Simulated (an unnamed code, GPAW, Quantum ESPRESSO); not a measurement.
# Simulated XPS, UPS and emission spectra of Se, part 4 of 7

Wanted: projected DOS of Se, weighted into photoemission and X-ray emission spectra, at several levels of theory.

unnamed code, Quantum ESPRESSO 7.5 and GPAW 26.7.0; DFT, PBE, plane-wave PAW, default files, scalar-relativistic (the session's first sound run).

So far. Step 4 (With LDA): At this level the gap is 0.92 eV on the path. Step 5 (Quantum ESPRESSO: self-consistent run): At this level the gap is 1.02 eV on the k-mesh of the self-consistent run, which can miss the band edges.

### Step 6. Quantum ESPRESSO: denser mesh

Level of this step: DFT, PBE, plane waves, ultrasoft GBRV pseudopotentials, scalar-relativistic (Quantum ESPRESSO).

The levels for the density of states are solved on the fixed potential, without another SCF cycle.

nscf.in

```
&control
  calculation = 'nscf'
  prefix = 'pes'
  outdir = './tmp'
  pseudo_dir = './pp'
  verbosity = 'high'
/
&system
  ibrav = 0
  nat = 3
  ntyp = 1
  ecutwfc = 40.0
  ecutrho = 200.0
  occupations = 'smearing'
  nbnd = 19
  smearing = 'fd'
  degauss = 0.00147
/
&electrons
  conv_thr = 3e-09
  mixing_beta = 0.5
  electron_maxstep = 120
  diago_full_acc = .true.
/
ATOMIC_SPECIES
Se 78.9710 se_pbe_v1.uspp.F.UPF
CELL_PARAMETERS angstrom
 4.366200000 0.000000000 0.000000000
 -2.183100000 3.781240118 0.000000000
 0.000000000 0.000000000 4.953600000
ATOMIC_POSITIONS crystal
Se 0.774600000 0.774600000 0.000000000
Se 0.000000000 0.225400000 0.666666667
Se 0.225400000 0.000000000 0.333333333
K_POINTS automatic
12 12 8 0 0 0
```

Launch:

```sh
OMP_NUM_THREADS=1 mpirun -n 2 pw.x -nk 2 -in nscf.in > nscf.out
```

What it wrote:

```text
[banner, memory and clock lines left out]
Program PWSCF v.7.5 starts

          URL

     Atomic positions and unit cell read from directory:
     ./tmp/pes.save/

     Message from routine setup:
     using ibrav=0 with symmetry is DISCOURAGED, use correct ibrav instead

     G-vector sticks info

     bravais-lattice index     =            0
     lattice parameter (alat)  =       8.2509  a.u.
     unit-cell volume          =     551.8937 (a.u.)^3
     number of atoms/cell      =            3
     number of atomic types    =            1
     number of electrons       =        18.00
     number of Kohn-Sham states=           19
     kinetic-energy cutoff     =      40.0000  Ry
     charge density cutoff     =     200.0000  Ry
     Exchange-correlation= SLA  PW   PBE  PBE
                           (   1   4   3   4   0   0   0)

     celldm(1)=   8.250922  celldm(2)=   0.000000  celldm(3)=   0.000000
     celldm(4)=   0.000000  celldm(5)=   0.000000  celldm(6)=   0.000000

     crystal axes: (cart. coord. in units of alat)
               a(1) = (   1.000000   0.000000   0.000000 )
               a(2) = (  -0.500000   0.866025   0.000000 )
               a(3) = (   0.000000   0.000000   1.134533 )

     reciprocal axes: (cart. coord. in units 2 pi/alat)
               b(1) = (  1.000000  0.577350 -0.000000 )
               b(2) = (  0.000000  1.154701  0.000000 )
               b(3) = (  0.000000 -0.000000  0.881420 )

     PseudoPot. # 1 for Se read from file:
     ./pp/se_pbe_v1.uspp.F.UPF
     Pseudo is Ultrasoft + core correction, Zval =  6.0
     Generated by new atomic code, or converted to UPF format
     Using radial grid of  877 points,  6 beta functions with:
                l(1) =   0
                l(2) =   0
                l(3) =   1
                l(4) =   1
                l(5) =   2
                l(6) =   2
     Q(r) pseudized with  8 coefficients,  rinner =    1.300   1.300   1.300
                                                       1.300   1.300

     atomic species   valence    mass     pseudopotential
     Se                6.00    78.97100     Se( 1.00)

      6 Sym. Ops. (no inversion) found ( 4 have fractional translation)

                                    s                        frac. trans.

      isym =  1     identity

 cryst.   s( 1) = (     1          0          0      )
                  (     0          1          0      )
                  (     0          0          1      )

 cart.    s( 1) = (  1.0000000  0.0000000  0.0000000 )
                  (  0.0000000  1.0000000  0.0000000 )
                  (  0.0000000  0.0000000  1.0000000 )

      isym =  2     180 deg rotation - cart. axis [1,0,0]

 cryst.   s( 2) = (     1          0          0      )    f =(  0.0000000 )
                  (    -1         -1          0      )       (  0.0000000 )
                  (     0          0         -1      )       (  0.3333333 )

 cart.    s( 2) = (  1.0000000  0.0000000  0.0000000 )    f =(  0.0000000 )
                  (  0.0000000 -1.0000000  0.0000000 )       (  0.0000000 )
                  (  0.0000000  0.0000000 -1.0000000 )       (  0.3781778 )

      isym =  3     120 deg rotation - cryst. axis [0,0,1]

 cryst.   s( 3) = (     0          1          0      )    f =(  0.0000000 )
                  (    -1         -1          0      )       (  0.0000000 )
                  (     0          0          1      )       ( -0.3333333 )

 cart.    s( 3) = ( -0.5000000 -0.8660254  0.0000000 )    f =(  0.0000000 )
                  (  0.8660254 -0.5000000  0.0000000 )       (  0.0000000 )
                  (  0.0000000  0.0000000  1.0000000 )       ( -0.3781778 )

      isym =  4     120 deg rotation - cryst. axis [0,0,-1]

 cryst.   s( 4) = (    -1         -1          0      )    f =(  0.0000000 )
                  (     1          0          0      )       (  0.0000000 )
                  (     0          0          1      )       (  0.3333333 )

 cart.    s( 4) = ( -0.5000000  0.8660254  0.0000000 )    f =(  0.0000000 )
                  ( -0.8660254 -0.5000000  0.0000000 )       (  0.0000000 )
                  (  0.0000000  0.0000000  1.0000000 )       (  0.3781778 )

      isym =  5     180 deg rotation - cryst. axis [0,1,0]

 cryst.   s( 5) = (    -1         -1          0      )    f =(  0.0000000 )
                  (     0          1          0      )       (  0.0000000 )
                  (     0          0         -1      )       ( -0.3333333 )

 cart.    s( 5) = ( -0.5000000 -0.8660254  0.0000000 )    f =(  0.0000000 )
                  ( -0.8660254  0.5000000  0.0000000 )       (  0.0000000 )
                  (  0.0000000  0.0000000 -1.0000000 )       ( -0.3781778 )

      isym =  6     180 deg rotation - cryst. axis [1,1,0]

 cryst.   s( 6) = (     0          1          0      )
                  (     1          0          0      )
                  (     0          0         -1      )

 cart.    s( 6) = ( -0.5000000  0.8660254  0.0000000 )
                  (  0.8660254  0.5000000  0.0000000 )
                  (  0.0000000  0.0000000 -1.0000000 )

   Cartesian axes

     site n.     atom                  positions (alat units)
         1        Se     tau(   1) = (   0.3873000   0.6708233   0.0000000  )
         2        Se     tau(   2) = (  -0.1127000   0.1952021   0.7563556  )
         3        Se     tau(   3) = (   0.2254000   0.0000000   0.3781778  )

   Crystallographic axes

     site n.     atom                  positions (cryst. coord.)
         1        Se     tau(   1) = (  0.7746000  0.7746000  0.0000000  )
         2        Se     tau(   2) = (  0.0000000  0.2254000  0.6666667  )
         3        Se     tau(   3) = (  0.2254000  0.0000000  0.3333333  )

     number of k points=   131  Fermi-Dirac smearing, width (Ry)=  0.0015
                       cart. coord. in units 2pi/alat
        k(    1) = (   0.0000000   0.0000000   0.0000000), wk =   0.0017361
        k(    2) = (   0.0000000   0.0000000   0.1101774), wk =   0.0034722
        k(    3) = (   0.0000000   0.0000000   0.2203549), wk =   0.0034722
        k(    4) = (   0.0000000   0.0000000   0.3305323), wk =   0.0034722
        k(    5) = (   0.0000000   0.0000000  -0.4407098), wk =   0.0017361
        k(    6) = (   0.0000000   0.0962250   0.0000000), wk =   0.0104167
        k(    7) = (   0.0000000   0.0962250   0.1101774), wk =   0.0104167
        k(    8) = (   0.0000000   0.0962250   0.2203549), wk =   0.0104167
        k(    9) = (   0.0000000   0.0962250   0.3305323), wk =   0.0104167
        k(   10) = (   0.0000000   0.0962250  -0.4407098), wk =   0.0104167
        k(   11) = (   0.0000000   0.1924501   0.0000000), wk =   0.0104167
[...]
0.0000   0.0000   0.0000

          k = 0.0000 0.0962 0.1102 (  2368 PWs)   bands (ev):

[...]
12.9673  14.2237  14.5501

     occupation numbers
[...]
0.0000   0.0000   0.0000

          k = 0.0000 0.0962 0.2204 (  2367 PWs)   bands (ev):

[...]
13.5263  13.9147  15.1941

     occupation numbers
[...]
0.0000   0.0000   0.0000

          k = 0.0000 0.0962 0.3305 (  2356 PWs)   bands (ev):

[...]
occupation numbers
[...]
k = 0.0000 0.0962-0.4407 (  2364 PWs)   bands (ev):

[...]
occupation numbers
[...]
k = 0.0000 0.1925 0.0000 (  2383 PWs)   bands (ev):

[...]
occupation numbers
[...]
k = 0.0000 0.1925 0.1102 (  2370 PWs)   bands (ev):

[...]
occupation numbers
[...]
k = 0.0000 0.1925 0.2204 (  2366 PWs)   bands (ev):

[...]
occupation numbers
[...]
k = 0.0000 0.1925 0.3305 (  2354 PWs)   bands (ev):

[...]
occupation numbers
[...]
k = 0.0000 0.1925-0.4407 (  2370 PWs)   bands (ev):

[...]
occupation numbers
[...]
k = 0.0000 0.2887 0.0000 (  2380 PWs)   bands (ev):

[...]
occupation numbers
[...]
k = 0.0000 0.2887 0.1102 (  2367 PWs)   bands (ev):

[...]
k = 0.0000 0.2887 0.2204 (  2358 PWs)   bands (ev):

[...]
k = 0.0000 0.2887 0.3305 (  2350 PWs)   bands (ev):

[...]
k = 0.0000 0.2887-0.4407 (  2350 PWs)   bands (ev):

[...]
k = 0.0000 0.3849-0.4407 (  2338 PWs)   bands (ev):

[...]
k = 0.0000 0.4811-0.4407 (  2352 PWs)   bands (ev):

[...]
k = 0.0000-0.5774 0.0000 (  2354 PWs)   bands (ev):

[...]
k = 0.0000-0.5774 0.1102 (  2348 PWs)   bands (ev):

[...]
k = 0.0000-0.5774 0.2204 (  2360 PWs)   bands (ev):

[...]
k = 0.0000-0.5774 0.3305 (  2372 PWs)   bands (ev):

[...]
k = 0.0000-0.5774-0.4407 (  2356 PWs)   bands (ev):

[...]
k = 0.0833 0.1443-0.4407 (  2358 PWs)   bands (ev):

[...]
k = 0.0833 0.2406-0.4407 (  2346 PWs)   bands (ev):

[...]
k = 0.0833 0.3368-0.4407 (  2346 PWs)   bands (ev):

[...]
k = 0.0833 0.4330-0.4407 (  2350 PWs)   bands (ev):

[...]
k = 0.0833 0.5292-0.4407 (  2358 PWs)   bands (ev):

[...]
k = 0.1667 0.2887-0.4407 (  2356 PWs)   bands (ev):

[...]
k = 0.1667 0.3849-0.4407 (  2360 PWs)   bands (ev):

[...]
k = 0.1667 0.4811-0.4407 (  2362 PWs)   bands (ev):

[...]
k = 0.1667 0.5774-0.4407 (  2358 PWs)   bands (ev):

[...]
k = 0.2500 0.4330-0.4407 (  2358 PWs)   bands (ev):

[...]
k = 0.2500 0.5292 0.0000 (  2358 PWs)   bands (ev):

[...]
k = 0.2500 0.5292 0.1102 (  2355 PWs)   bands (ev):

[...]
k = 0.2500 0.5292 0.2204 (  2361 PWs)   bands (ev):

[...]
k = 0.2500 0.5292 0.3305 (  2363 PWs)   bands (ev):

[...]
k = 0.3333 0.5774 0.0000 (  2388 PWs)   bands (ev):

[...]
k = 0.3333 0.5774 0.1102 (  2349 PWs)   bands (ev):

[...]
k = 0.3333 0.5774 0.2204 (  2349 PWs)   bands (ev):

[...]
k = 0.3333 0.5774 0.3305 (  2355 PWs)   bands (ev):

[...]
k = 0.0000 0.2887-0.2204 (  2358 PWs)   bands (ev):

[...]
k = 0.0000 0.2887-0.3305 (  2350 PWs)   bands (ev):

[...]
k = 0.0000 0.3849-0.1102 (  2364 PWs)   bands (ev):

[...]
k = 0.0000 0.3849-0.2204 (  2358 PWs)   bands (ev):

[...]
k = 0.0000 0.3849-0.3305 (  2351 PWs)   bands (ev):

[...]
k = 0.0000 0.4811-0.1102 (  2363 PWs)   bands (ev):

[...]
k = 0.0000 0.4811-0.2204 (  2358 PWs)   bands (ev):

[...]
k = 0.0000 0.4811-0.3305 (  2359 PWs)   bands (ev):

[...]
k =-0.0833 0.2406-0.1102 (  2365 PWs)   bands (ev):

[...]
k =-0.0833 0.2406-0.2204 (  2357 PWs)   bands (ev):

[...]
k =-0.0833 0.2406-0.3305 (  2351 PWs)   bands (ev):

[...]
k =-0.0833 0.3368-0.1102 (  2361 PWs)   bands (ev):

[...]
k =-0.0833 0.3368-0.2204 (  2353 PWs)   bands (ev):

[...]
k =-0.0833 0.3368-0.3305 (  2348 PWs)   bands (ev):

[...]
k =-0.0833 0.4330-0.1102 (  2356 PWs)   bands (ev):

[...]
k =-0.0833 0.4330-0.2204 (  2356 PWs)   bands (ev):

[...]
k =-0.0833 0.4330-0.3305 (  2353 PWs)   bands (ev):

[...]
k =-0.0833 0.5292-0.1102 (  2357 PWs)   bands (ev):

[...]
k =-0.0833 0.5292-0.2204 (  2359 PWs)   bands (ev):

[...]
k =-0.0833 0.5292-0.3305 (  2361 PWs)   bands (ev):

[...]
k =-0.1667 0.3849-0.1102 (  2348 PWs)   bands (ev):

[...]
k =-0.1667 0.3849-0.2204 (  2358 PWs)   bands (ev):

[...]
occupation numbers
[...]
k =-0.1667 0.3849-0.3305 (  2354 PWs)   bands (ev):

[...]
occupation numbers
[...]
k =-0.1667 0.4811-0.1102 (  2355 PWs)   bands (ev):

[...]
occupation numbers
[...]
k =-0.1667 0.4811-0.2204 (  2359 PWs)   bands (ev):

[...]
occupation numbers
[...]
k =-0.1667 0.4811-0.3305 (  2355 PWs)   bands (ev):

[...]
15.3413  15.5792  16.2569

     occupation numbers
[...]
0.0000   0.0000   0.0000

          k =-0.2500 0.5292-0.1102 (  2355 PWs)   bands (ev):

[...]
15.0763  15.8039  16.7314

     occupation numbers
[...]
0.0000   0.0000   0.0000

          k =-0.2500 0.5292-0.2204 (  2361 PWs)   bands (ev):

   -10.2692  -8.4019  -6.2332  -0.5620  -0.3993   1.0104   2.3521   3.3369
     4.2306   6.9085   7.7163   8.1616  11.1789  11.8744  13.0508  14.1957
    15.1504  15.7456  16.7906

     occupation numbers
     1.0000   1.0000   1.0000   1.0000   1.0000   1.0000   1.0000   1.0000
     1.0000   0.0000   0.0000   0.0000   0.0000   0.0000   0.0000   0.0000
     0.0000   0.0000   0.0000

          k =-0.2500 0.5292-0.3305 (  2363 PWs)   bands (ev):

    -9.9449  -8.9834  -5.9293  -0.8307  -0.3783   0.4116   3.1913   3.9605
     4.5595   6.3563   7.4875   7.8330  11.2569  12.5219  13.1434  13.5724
    15.3168  16.0798  16.3426

     occupation numbers
     1.0000   1.0000   1.0000   1.0000   1.0000   1.0000   1.0000   1.0000
     1.0000   0.0000   0.0000   0.0000   0.0000   0.0000   0.0000   0.0000
     0.0000   0.0000   0.0000

     the Fermi energy is     5.3222 ev
     (compare with:     5.3222 eV, computed in scf)

     XML data file, pseudopotentials, collected wavefunctions

```

[end of part 4 of 7]

[Logs are printed without paths, hosts, clocks, repeated set-up lines and the standing remarks that a program may print on its own settings, such as how far it seeks lower states.]

[Hosts, paths, dates, database ids (printed as entryN), source tags and the programs' standing remarks are cut or masked in the printed files.]

[Maps of the electrostatic potential energy from the unnamed code leave out the sawtooth potential of an applied field or a dipole correction, so their vacuum need not be flat; work functions include it.]

[Peak lists hold at most the 14 tallest peaks of each spectrum; further lines can be left out.]
